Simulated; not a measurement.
# Gap series from Fe(100) / 4.0 Å vacuum / Fe(100), part 2 of 2

Wanted: the decay constant and apparent barrier from a series of gaps about Fe(100) / 4.0 Å vacuum / Fe(100).

unnamed code; plane-wave DFT, PBE, PAW files, collinear spin; density and current solved under bias between two reservoirs (Landauer), atoms on ideal sites.

So far: Starting point; Gap of 4.0 Å.

## 2. Gap of 4.0 Å (continued)

Spin density in the ca plane at fractional y = 0.000, with atoms of Fe within 0.2 Å of it.

Values in e/Å³, 5 rows by 16 columns, each cell a mean:
```
0.5 0.0 1.6 0.3 0.1 1.7 0.1 0.2 1.8 0.1 0.4 2.0 0.1 0.0 0.0 0.0
0.0 0.0 0.1 0.0 0.0 0.1 0.0 0.0 0.1 0.0 0.0 0.1 0.0 0.0 0.0 0.0
0.0 0.0 0.0 0.0 0.0 0.0 0.0 0.0 0.0 0.0 0.0 0.0 0.0 0.0 0.0 0.0
0.1 0.0 0.3 0.0 0.0 0.3 0.0 0.0 0.3 0.0 0.1 0.3 0.0 0.0 0.0 0.0
0.8 0.1 2.7 0.4 0.1 2.8 0.2 0.3 2.9 0.1 0.7 3.2 0.1 0.0 0.0 0.0
```
Columns run along c (16.0 Å, from fractional 0.72 to 0.97 of the cell), rows up along a (2.9 Å). Atoms in or near the plane, at fractional coordinates: Fe at (0.76, 0.00), Fe at (0.80, 0.00), Fe at (0.85, 0.00), Fe at (0.89, 0.00).

Electrostatic potential energy in the ca plane at fractional y = 0.000, with atoms of Fe within 0.2 Å of it. With pseudopotentials it is smooth inside the atoms' cores, unlike the true potential.

Values in eV, 5 rows by 16 columns, each cell a mean:
```
 -9  10 -32  -3   6 -34   3   1 -34   7  -5 -31  10  16  17  17
 10  14   5  12  13   4  13  12   4  13  11   4  14  16  17  17
 14  14  14  14  14  13  14  14  13  14  14  13  15  16  17  17
  5  13  -7   8  12  -8  10  10  -8  12   7  -7  13  16  17  17
-14   8 -38  -7   3 -40  -1  -3 -39   5 -10 -37   8  16  17  17
```
Columns run along c (16.0 Å, from fractional 0.72 to 0.97 of the cell; values clipped at the 3rd and 97th percentile), rows up along a (2.9 Å). Atoms in or near the plane, at fractional coordinates: Fe at (0.76, 0.00), Fe at (0.80, 0.00), Fe at (0.85, 0.00), Fe at (0.89, 0.00).

Valence density in the ca plane at fractional y = 0.000, with atoms of Fe within 0.2 Å of it. It is the smooth field of the valence electrons, not physical close to the nuclei.

Ten steps, logarithmic in the rise over the least value, from '0' (0 e/Å³) to '9' (28 e/Å³), each cell a mean:
```
73111489731115896311258862112688620000000000
42111245421112553111135531111355310000000000
11111112111111121111112211111121100000000000
11111111111111111111111111111111000000000000
11111111111111111111111111111111100000000000
21111133211112332111123321111233200000000000
63111367621114775211147752112477510000000000
84111599841125997311269973112699620000000000
```
Columns run along c (16.0 Å, from fractional 0.72 to 0.97 of the cell), rows up along a (2.9 Å). Atoms in or near the plane, at fractional coordinates: Fe at (0.76, 0.00), Fe at (0.80, 0.00), Fe at (0.85, 0.00), Fe at (0.89, 0.00).

I/V at 0.4 V is 0.1961 G0 per cell.

By hand: at 0.8 V the transmission averages 0.184 per spin between −V/2 and V/2, so I ≈ G0 T V = 7.748×10⁻⁵ S × 0.184 × 0.8 V = 1.1e-5 A, against 1.2e-5 A from the program's sum.

## 3. The sweep at 5.5 Å, gap 5.5 A, plane to plane

The gap changes to 5.5 Å.

The cell differs from the one that the last finished run ended in (c 63.864 → 65.364 Å).

input.yaml reads:

```yaml
crystal:
  lattice:
    - [2.8665, 0.0, 0.0]
    - [0.0, 2.8665, 0.0]
    - [0.0, 0.0, 65.364]
  atoms:
    - { symbol: Fe, position: [0.0, 0.0, 0.1070925892], spin: 3.0 }
    - { symbol: Fe, position: [0.5, 0.5, 0.1290197968], spin: 3.0 }
    - { symbol: Fe, position: [0.0, 0.0, 0.1509470045], spin: 3.0 }
    - { symbol: Fe, position: [0.5, 0.5, 0.1728742121], spin: 3.0 }
    - { symbol: Fe, position: [0.0, 0.0, 0.1948014197], spin: 3.0 }
    - { symbol: Fe, position: [0.5, 0.5, 0.2167286274], spin: 3.0 }
    - { symbol: Fe, position: [0.0, 0.0, 0.238655835], spin: 3.0 }
    - { symbol: Fe, position: [0.5, 0.5, 0.2605830427], spin: 3.0 }
    - { symbol: Fe, position: [0.0, 0.0, 0.2825102503], spin: 3.0 }
    - { symbol: Fe, position: [0.5, 0.5, 0.3044374579], spin: 3.0 }
    - { symbol: Fe, position: [0.0, 0.0, 0.3263646656], spin: 3.0 }
    - { symbol: Fe, position: [0.5, 0.5, 0.3482918732], spin: 3.0 }
    - { symbol: Fe, position: [0.0, 0.0, 0.3702190808], spin: 3.0 }
    - { symbol: Fe, position: [0.5, 0.5, 0.3921462885], spin: 3.0 }
    - { symbol: Fe, position: [0.0, 0.0, 0.4140734961], spin: 3.0 }
    - { symbol: Fe, position: [0.5, 0.5, 0.4360007038], spin: 3.0 }
    - { symbol: Fe, position: [0.0, 0.0, 0.4579279114], spin: 3.0 }
    - { symbol: Fe, position: [0.0, 0.0, 0.5420720886], spin: 3.0 }
    - { symbol: Fe, position: [0.5, 0.5, 0.5639992962], spin: 3.0 }
    - { symbol: Fe, position: [0.0, 0.0, 0.5859265039], spin: 3.0 }
    - { symbol: Fe, position: [0.5, 0.5, 0.6078537115], spin: 3.0 }
    - { symbol: Fe, position: [0.0, 0.0, 0.6297809192], spin: 3.0 }
    - { symbol: Fe, position: [0.5, 0.5, 0.6517081268], spin: 3.0 }
    - { symbol: Fe, position: [0.0, 0.0, 0.6736353344], spin: 3.0 }
    - { symbol: Fe, position: [0.5, 0.5, 0.6955625421], spin: 3.0 }
    - { symbol: Fe, position: [0.0, 0.0, 0.7174897497], spin: 3.0 }
    - { symbol: Fe, position: [0.5, 0.5, 0.7394169573], spin: 3.0 }
    - { symbol: Fe, position: [0.0, 0.0, 0.761344165], spin: 3.0 }
    - { symbol: Fe, position: [0.5, 0.5, 0.7832713726], spin: 3.0 }
    - { symbol: Fe, position: [0.0, 0.0, 0.8051985803], spin: 3.0 }
    - { symbol: Fe, position: [0.5, 0.5, 0.8271257879], spin: 3.0 }
    - { symbol: Fe, position: [0.0, 0.0, 0.8490529955], spin: 3.0 }
    - { symbol: Fe, position: [0.5, 0.5, 0.8709802032], spin: 3.0 }
    - { symbol: Fe, position: [0.0, 0.0, 0.8929074108], spin: 3.0 }
magnetization:
  spin_polarized: true
kpoints:
  mp_grid: { grid: [7, 7, 1] }
hamiltonian:
  xc: pbe
scf:
  occupations: { method: fermi_dirac, width: 0.1 }
  max_iter: 80
output:
  current_voltage:
    leads: [[7, 9], [24, 26]]
    bias: [0.4, 0.8]
    kmesh: [14, 14]
    de: 0.036
    electrode_ends: [16, 17]
  write_potential: true
  write_density: true
  volumetric_format: npy
```

Started as:

```sh
$ dft run input.yaml --threads 4 --pin off --max-ram 15360MiB --backend cpu --events-out ev --progress --plain --runs-dir out
```

Numbers of over 12 decimals in the logs are rounded to 6 here.

The program printed:

```text
[...]
Crystal: 34 atoms, lattice volume = 537.084 Å³
Basis set: ecut = 420 eV, 10511 PW (Γ)
Bands: 388, of which v1, the nominal top of the filled ones, is band 272 counted from 1 (271 counted from 0)
Symmetry: 16 space group operations
[...]
k-points: 10 of 49
[...]
Starting moments: Σ|m| = 102 μB on 34 of 34 sites
[...]
SCF iter   1: F=—  HF=-152332.867189 eV  |F-HF|=—  |Δ(HF+E_count)|=         —  Δρ=8.26e-2 (↑8.26e-2 ↓5.53e-2)  dr2=1.45e2  dr2_m=1.35e1  M=80.715 μB ∫|m|=82.003 μB  β_m=0.30  ethr=3.10e-3  ⟨swp⟩=6.5  Hψ=30793  notcnv=0  defer=551
[...]
SCF iter  16: F=-152331.582019 eV  HF=-152331.582019 eV  |F-HF|=4.68e-8  |Δ(HF+E_count)|=   2.94e-9  Δρ=8.88e-7 (↑8.30e-7 ↓8.88e-7)  dr2=5.25e-8  dr2_m=1.21e-9  M=80.551 μB ∫|m|=84.569 μB  ethr=1.52e-11  ⟨swp⟩=12.5  Hψ=43543  notcnv=0
SCF 1 converged in 16 iterations: F = -152331.582019 eV  dr2 = 5.25e-8
[...]
bias +0 V, iteration  1: dr2 2.36e-1 eV, mean Fermi level 12.3495 eV
bias +0 V, iteration  2: dr2 1.13e-1 eV, mean Fermi level 12.3511 eV
bias +0 V, iteration  3: dr2 2.64e-3 eV, mean Fermi level 12.3498 eV
bias +0 V, iteration  4: dr2 4.58e-4 eV, mean Fermi level 12.3525 eV
bias +0 V, iteration  5: dr2 8.15e-4 eV, mean Fermi level 12.3511 eV
bias +0 V, iteration  6: dr2 2.64e-4 eV, mean Fermi level 12.3521 eV
bias +0 V, iteration  7: dr2 1.44e-4 eV, mean Fermi level 12.3513 eV
bias +0 V, iteration  8: dr2 2.68e-5 eV, mean Fermi level 12.3521 eV
bias +0 V, iteration  9: dr2 5.25e-5 eV, mean Fermi level 12.3519 eV
bias +0 V, iteration 10: dr2 7.10e-6 eV, mean Fermi level 12.3519 eV
bias +0 V, iteration 11: dr2 4.68e-7 eV, mean Fermi level 12.3519 eV
bias +0 V, iteration 12: dr2 2.53e-7 eV, mean Fermi level 12.3520 eV
bias +0 V, iteration 13: dr2 2.79e-7 eV, mean Fermi level 12.3520 eV
bias +0 V, iteration 14: dr2 7.47e-8 eV, mean Fermi level 12.3520 eV
bias +0.4 V, iteration  1: dr2 9.48e2 eV, mean Fermi level 12.3700 eV
bias +0.4 V, iteration  2: dr2 1.75e2 eV, mean Fermi level 12.3473 eV
bias +0.4 V, iteration  3: dr2 2.73e1 eV, mean Fermi level 12.3499 eV
bias +0.4 V, iteration  4: dr2 5.34e-1 eV, mean Fermi level 12.3677 eV
bias +0.4 V, iteration  5: dr2 4.45e-1 eV, mean Fermi level 12.3392 eV
bias +0.4 V, iteration  6: dr2 1.75e-1 eV, mean Fermi level 12.3591 eV
bias +0.4 V, iteration  7: dr2 2.41e-1 eV, mean Fermi level 12.3413 eV
bias +0.4 V, iteration  8: dr2 2.57e-1 eV, mean Fermi level 12.3490 eV
bias +0.4 V, iteration  9: dr2 5.25e-3 eV, mean Fermi level 12.3518 eV
bias +0.4 V, iteration 10: dr2 8.06e-3 eV, mean Fermi level 12.3540 eV
bias +0.4 V, iteration 11: dr2 3.82e-3 eV, mean Fermi level 12.3530 eV
bias +0.4 V, iteration 12: dr2 1.72e-3 eV, mean Fermi level 12.3531 eV
bias +0.4 V, iteration 13: dr2 1.94e-3 eV, mean Fermi level 12.3531 eV
bias +0.4 V, iteration 14: dr2 1.54e-3 eV, mean Fermi level 12.3535 eV
bias +0.4 V, iteration 15: dr2 2.73e-4 eV, mean Fermi level 12.3533 eV
bias +0.4 V, iteration 16: dr2 1.21e-4 eV, mean Fermi level 12.3531 eV
bias +0.4 V, iteration 17: dr2 6.24e-5 eV, mean Fermi level 12.3532 eV
bias +0.4 V, iteration 18: dr2 8.28e-6 eV, mean Fermi level 12.3533 eV
bias +0.4 V, iteration 19: dr2 9.10e-6 eV, mean Fermi level 12.3533 eV
bias +0.4 V, iteration 20: dr2 2.56e-6 eV, mean Fermi level 12.3532 eV
bias +0.4 V, iteration 21: dr2 1.05e-6 eV, mean Fermi level 12.3533 eV
bias +0.4 V, iteration 22: dr2 5.90e-7 eV, mean Fermi level 12.3533 eV
bias +0.4 V, iteration 23: dr2 2.28e-7 eV, mean Fermi level 12.3533 eV
bias +0.4 V, iteration 24: dr2 1.20e-7 eV, mean Fermi level 12.3533 eV
bias +0.4 V, iteration 25: dr2 1.35e-8 eV, mean Fermi level 12.3533 eV
bias +0.8 V, iteration  1: dr2 7.96e-2 eV, mean Fermi level 12.3556 eV
[...]
bias +0.8 V, iteration  6: dr2 1.83e-4 eV, mean Fermi level 12.3559 eV
bias +0.8 V, iteration  7: dr2 7.78e-5 eV, mean Fermi level 12.3557 eV
bias +0.8 V, iteration  8: dr2 2.10e-5 eV, mean Fermi level 12.3558 eV
bias +0.8 V, iteration  9: dr2 1.67e-5 eV, mean Fermi level 12.3557 eV
bias +0.8 V, iteration 10: dr2 1.94e-5 eV, mean Fermi level 12.3558 eV
bias +0.8 V, iteration 11: dr2 3.10e-6 eV, mean Fermi level 12.3557 eV
bias +0.8 V, iteration 12: dr2 2.37e-6 eV, mean Fermi level 12.3557 eV
bias +0.8 V, iteration 13: dr2 2.81e-7 eV, mean Fermi level 12.3557 eV
bias +0.8 V, iteration 14: dr2 2.87e-7 eV, mean Fermi level 12.3557 eV
bias +0.8 V, iteration 15: dr2 3.43e-7 eV, mean Fermi level 12.3557 eV
bias +0.8 V, iteration 16: dr2 1.76e-7 eV, mean Fermi level 12.3557 eV
bias +0.8 V, iteration 17: dr2 4.79e-8 eV, mean Fermi level 12.3557 eV
transmission: 225 of 2232 steps passed
transmission: 448 of 2232 steps passed
[...]
transmission: 2376 of 2376 steps passed
[...]
SCF converged after 16 iterations
Magnetization: 80.5515 μB (312.2757 up, 231.7243 down)
Absolute magnetization: 84.5707 μB (∫|ρ↑−ρ↓|, with the PAW one-centre terms)
[...]
Per-site moments (μB) at R_I (Å): [(2.983881, 1.024016), (2.416049, 1.024016), (2.413834, 1.024016), (2.293256, 1.024016), (2.296652, 1.024016), (2.276166, 1.024016), (2.279925, 1.024016), (2.271654, 1.024016), (2.276231, 1.024016), (2.271744, 1.024016), (2.279672, 1.024016), (2.276493, 1.024016), (2.295964, 1.024016), (2.293678, 1.024016), (2.412421, 1.024016), (2.415975, 1.024016), (2.988829, 1.024016), (2.988829,  [...]
Free energy (F): -152331.582019 eV
[...]
Internal energy: -152330.419631 eV  (E = F + TS)
E sigma→0 (E₀):  -152331.000825 eV
Entropy (-TS):   -1.162388 eV (-34.188 meV/atom)
Fermi energy:    12.346169 eV
[...]
--- Band table (eV; the first three rows and the last of 20) ---
  k-point 0 ↑: bands = [... 268 lower, 11.1368, 11.1368, 11.1401, 11.1402, 11.2358, 11.2358, 11.2798, 11.2805, ... 112 higher]
  k-point 1 ↑: bands = [... 268 lower, 11.1019, 11.1025, 11.1139, 11.1156, 11.2060, 11.2071, 11.2881, 11.2895, ... 112 higher]
  k-point 2 ↑: bands = [... 268 lower, 11.1352, 11.1359, 11.1451, 11.1459, 11.1496, 11.1514, 11.2031, 11.2032, ... 112 higher]
  k-point 9 ↓: bands = [... 268 lower, 14.2800, 14.2800, 14.2819, 14.2830, 14.3010, 14.3011, 14.3044, 14.3045, ... 112 higher]
--- Current–voltage curve ---
[...]
electrodes : end at 29.93 and 35.43 Å
  density    : 410 bands, filled at a thermal energy of 1.000e-1 eV; current at 300 K
[...]
At 0 V the conductance is 4.6584e-6 S, 5.6693e13 S/m².
```

Run time: 24 min. Hardware: 4 threads of Intel Xeon 6975P-C (Granite Rapids), shared host; peak memory 7.6 GiB; 88 min of CPU time.

Numbers from this step:

```yaml
free_energy: -152331.5820 eV
energy_at_zero_smearing: -152331.0008 eV
fermi_energy: 12.35 eV
magnetization: 80.55 μB
absolute_magnetization: 84.57 μB
conductance_at_0_v: 5.67e13 S/m²
conductance_at_0_v_per_cell: 0.06012 G₀
current_at_0p4_v: 1.11e-6 A
voltage_drop_at_0p4_v: 0.3934 V
current_at_0p8_v: 2.10e-6 A
voltage_drop_at_0p8_v: 0.7850 V
i_v_at_the_lowest_positive_bias_per_cell: 0.03569 G₀
```

Cell area 8.217 Å². Current through one cell against bias:

| bias (V) | I (μA) | current ampere up (μA) | current_ampere down (μA) |
| --- | --- | --- | --- |
| 0.000 | 0 | 0 | 0 |
| 0.400 | 1.11 | 0.584 | 0.522 |
| 0.800 | 2.10 | 1.17 | 0.930 |

Curves for up to five of the biases; the window between the two Fermi levels is ±V/2. Table of transmission per spin, zone mean, spin up by energy, zero at the mean Fermi level; read off at these points:

| energy (eV) | 0 V | 0.4 V | 0.8 V |
| --- | --- | --- | --- |
| -0.684 | - | - | 0.0110 |
| -0.648 | - | - | 0.0194 |
| -0.612 | - | - | 0.0173 |
| -0.576 | - | - | 0.0196 |
| -0.540 | - | - | 0.0189 |
| -0.504 | - | - | 0.0199 |
| -0.468 | - | 0.0221 | 0.0206 |
| -0.432 | - | 0.0228 | 0.0217 |
| -0.396 | - | 0.0235 | 0.0229 |
| -0.360 | - | 0.0256 | 0.0241 |
| -0.324 | - | 0.0266 | 0.0248 |
| -0.288 | 0.0276 | 0.0278 | 0.0260 |
| -0.252 | 0.0299 | 0.0293 | 0.0279 |
| -0.216 | 0.0296 | 0.0313 | 0.0308 |
| -0.180 | 0.0322 | 0.0320 | 0.0278 |
| -0.144 | 0.0329 | 0.0329 | 0.0303 |
| -0.108 | 0.0341 | 0.0337 | 0.0339 |
| -0.072 | 0.0353 | 0.0343 | 0.0351 |
| -0.036 | 0.0365 | 0.0327 | 0.0327 |
| 0.000 | 0.0376 | 0.0374 | 0.0437 |
| 0.036 | 0.0387 | 0.0397 | 0.0403 |
| 0.072 | 0.0396 | 0.0418 | 0.0409 |
| 0.108 | 0.0402 | 0.0420 | 0.0412 |
| 0.144 | 0.0527 | 0.0423 | 0.0432 |
| 0.180 | 0.0543 | 0.0413 | 0.0443 |
| 0.216 | 0.0450 | 0.0473 | 0.0506 |
| 0.252 | 0.0479 | 0.0479 | 0.0486 |
| 0.288 | 0.0529 | 0.0473 | 0.0469 |
| 0.324 | - | 0.0487 | 0.0515 |
| 0.360 | - | 0.0472 | 0.0527 |
| 0.396 | - | 0.0518 | 0.0537 |
| 0.432 | - | 0.0575 | 0.0551 |
| 0.468 | - | 0.0593 | 0.0531 |
| 0.504 | - | - | 0.0581 |
| 0.540 | - | - | 0.0593 |
| 0.576 | - | - | 0.0641 |
| 0.612 | - | - | 0.0599 |
| 0.648 | - | - | 0.0708 |
| 0.684 | - | - | 0.0721 |

Curves for up to five of the biases; the window between the two Fermi levels is ±V/2. Table of transmission per spin, zone mean, spin down by energy, zero at the mean Fermi level; read off at these points:

| energy (eV) | 0 V | 0.4 V | 0.8 V |
| --- | --- | --- | --- |
| -0.684 | - | - | 0.00200 |
| -0.612 | - | - | 0.00122 |
| -0.540 | - | - | 0.00189 |
| -0.504 | - | - | 0.00173 |
| -0.432 | - | 0.00913 | 0.00239 |
| -0.360 | - | 0.00988 | 0.0150 |
| -0.288 | 0.0354 | 0.0108 | 0.0157 |
| -0.216 | 0.0224 | 0.0426 | 0.00985 |
| -0.180 | 0.0170 | 0.0944 | 0.0100 |
| -0.108 | 0.0218 | 0.0440 | 0.0172 |
| -0.036 | 0.0442 | 0.0267 | 0.0296 |
| 0.000 | 0.0811 | 0.00947 | 0.0379 |
| 0.036 | 0.127 | 0.0220 | 0.0411 |
| 0.108 | 0.122 | 0.0215 | 0.0510 |
| 0.180 | 0.0526 | 0.0438 | 0.0514 |
| 0.216 | 0.0414 | 0.0562 | 0.0399 |
| 0.288 | 0.0634 | 0.0701 | 0.0288 |
| 0.360 | - | 0.0344 | 0.0299 |
| 0.432 | - | 0.0502 | 0.0664 |
| 0.504 | - | - | 0.0685 |
| 0.540 | - | - | 0.0401 |
| 0.612 | - | - | 0.0504 |
| 0.684 | - | - | 0.0576 |

The open channels of the leads at 0 V, zone mean by energy, zero at the Fermi level:

| energy (eV) | channels left up | channels_left down | channels right up | channels_right down |
| --- | --- | --- | --- | --- |
| -0.288 | 2.21 | 1.32 | 2.21 | 1.32 |
| -0.252 | 2.19 | 1.07 | 2.19 | 1.07 |
| -0.216 | 2.17 | 1.03 | 2.17 | 1.03 |
| -0.180 | 2.19 | 1.01 | 2.19 | 1.01 |
| -0.144 | 2.21 | 1.03 | 2.21 | 1.03 |
| -0.108 | 2.01 | 0.990 | 2.01 | 0.990 |
| -0.072 | 1.99 | 0.949 | 1.99 | 0.949 |
| -0.036 | 2.01 | 0.949 | 2.01 | 0.949 |
| 0.000 | 2.01 | 0.990 | 2.01 | 0.990 |
| 0.036 | 2.01 | 0.949 | 2.01 | 0.949 |
| 0.072 | 1.79 | 0.949 | 1.79 | 0.949 |
| 0.108 | 1.59 | 0.806 | 1.59 | 0.806 |
| 0.144 | 1.34 | 0.806 | 1.34 | 0.806 |
| 0.180 | 1.28 | 0.806 | 1.28 | 0.806 |
| 0.216 | 1.24 | 0.847 | 1.24 | 0.847 |
| 0.252 | 1.16 | 0.867 | 1.16 | 0.867 |
| 0.288 | 1.14 | 0.888 | 1.14 | 0.888 |

Table of Hartree potential energy less that at 0 V, planar mean by z:

| z (Å) | 0.4 V (eV) | 0.8 V (eV) |
| --- | --- | --- |
| 0 | 0.00176 | 0.00664 |
| 2 | 0.0780 | 0.159 |
| 4 | 0.153 | 0.308 |
| 6 | 0.203 | 0.407 |
| 8 | 0.201 | 0.404 |
| 10 | 0.201 | 0.403 |
| 12 | 0.201 | 0.403 |
| 14 | 0.200 | 0.402 |
| 16 | 0.200 | 0.400 |
| 18 | 0.199 | 0.398 |
| 20 | 0.198 | 0.396 |
| 22 | 0.196 | 0.393 |
| 24 | 0.196 | 0.390 |
| 26 | 0.195 | 0.387 |
| 28 | 0.190 | 0.376 |
| 30 | 0.193 | 0.387 |
| 32 | 0.0619 | 0.120 |
| 34 | -0.164 | -0.336 |
| 36 | -0.183 | -0.382 |
| 38 | -0.191 | -0.385 |
| 40 | -0.195 | -0.389 |
| 42 | -0.196 | -0.391 |
| 44 | -0.196 | -0.392 |
| 46 | -0.197 | -0.392 |
| 48 | -0.197 | -0.393 |
| 50 | -0.198 | -0.394 |
| 52 | -0.198 | -0.394 |
| 54 | -0.199 | -0.396 |
| 56 | -0.199 | -0.396 |
| 58 | -0.199 | -0.397 |
| 60 | -0.192 | -0.381 |
| 62 | -0.126 | -0.249 |
| 64 | -0.0502 | -0.0970 |

I/V at 0.4 V is 0.03569 G0 per cell, against 0.1961 at 4 Å. The conductance at 0 V is 1.7 times that: the 0 V transmission averaged over ±0.2 eV is 0.051; the step from there to 0.036 is the change of the transmission under bias.

By hand for the two widest gaps: β = ln(0.196/0.0357) / (5.5 − 4) Å = 1.14 Å⁻¹, and ħ²β²/8m = 0.9525 eV Å² × β² = 1.23 eV.

## 4. Differences of the sweep at 4.0 Å

This step: plane-wave DFT, PBE, PAW files, collinear spin; density and current solved under bias between two reservoirs (Landauer), differences of the sweep.

The dI/dV by differences by bias:

| bias (V) | dI/dV by differences (G0 a cell) |
| --- | --- |
| 0.200 | 0.196 |
| 0.600 | 0.176 |

## 5. Differences of the sweep at 5.5 Å

The dI/dV by differences by bias:

| bias (V) | dI/dV by differences (G0 a cell) |
| --- | --- |
| 0.200 | 0.0357 |
| 0.600 | 0.0322 |

## 6. Fit against the gap

This step: plane-wave DFT, PBE, PAW files, collinear spin; density and current solved under bias between two reservoirs (Landauer), atoms on ideal sites; fit of ln against the gap.

Conductance at 0 V against gap:

| gap (Å) | conductance at 0 V (S/m²) |
| --- | --- |
| 4.000 | 1.9e14 |
| 5.500 | 5.7e13 |

Table of current at 0.8 V by gap:

| gap (Å) | current at 0.8 V (μA) |
| --- | --- |
| 4.000 | 11.5 |
| 5.500 | 2.10 |

## 7. Outcome

```json
{
 "I/V at 0.4 V, gap 4 Å": "0.1961 G0 per cell",
 "I/V at 0.4 V, gap 5.5 Å": "0.03569 G0 per cell",
 "decay constant β between the two widest gaps": "1.14 Å⁻¹",
 "apparent barrier ħ²β²/8m from the widest gaps": "1.23 eV"
}
```

In words: Between the two widest gaps the current (at 0.4 V) falls by a factor of 3.1 per ångström (β = 1.1 Å⁻¹), an apparent barrier of 1.2 eV. The gaps are counted from plane to plane of nuclei. That is far under a work function; overlap of the surface potentials can't be assumed to explain it, and resonant states of the two faces may carry the current. The conductance at 0 V is 1.7 times I/V at 5.5 Å. At 5.5 Å the 0 V transmission averaged over ±0.2 eV is 0.051; the step from there to 0.036 is the change of the transmission under bias. The decay is taken from the current. At 0.8 V the share of the bias that falls between the cuts in the two leads rises from 90 % at 4 Å to 98.1 % at 5.5 Å. On every other k-point the current at 5.5 Å differs by up to 24 % (at 0.4 V), so the mesh isn't converged. One magnetic start was tried, and the two spins conduct in parallel without mixing.

[Logs are printed without paths, hosts, clocks, repeated set-up lines and the standing remarks that a program may print on its own settings, such as how far it seeks lower states.]

[Hosts, paths, dates, database ids (printed as entryN), source tags and the programs' standing remarks are cut or masked in the printed files.]
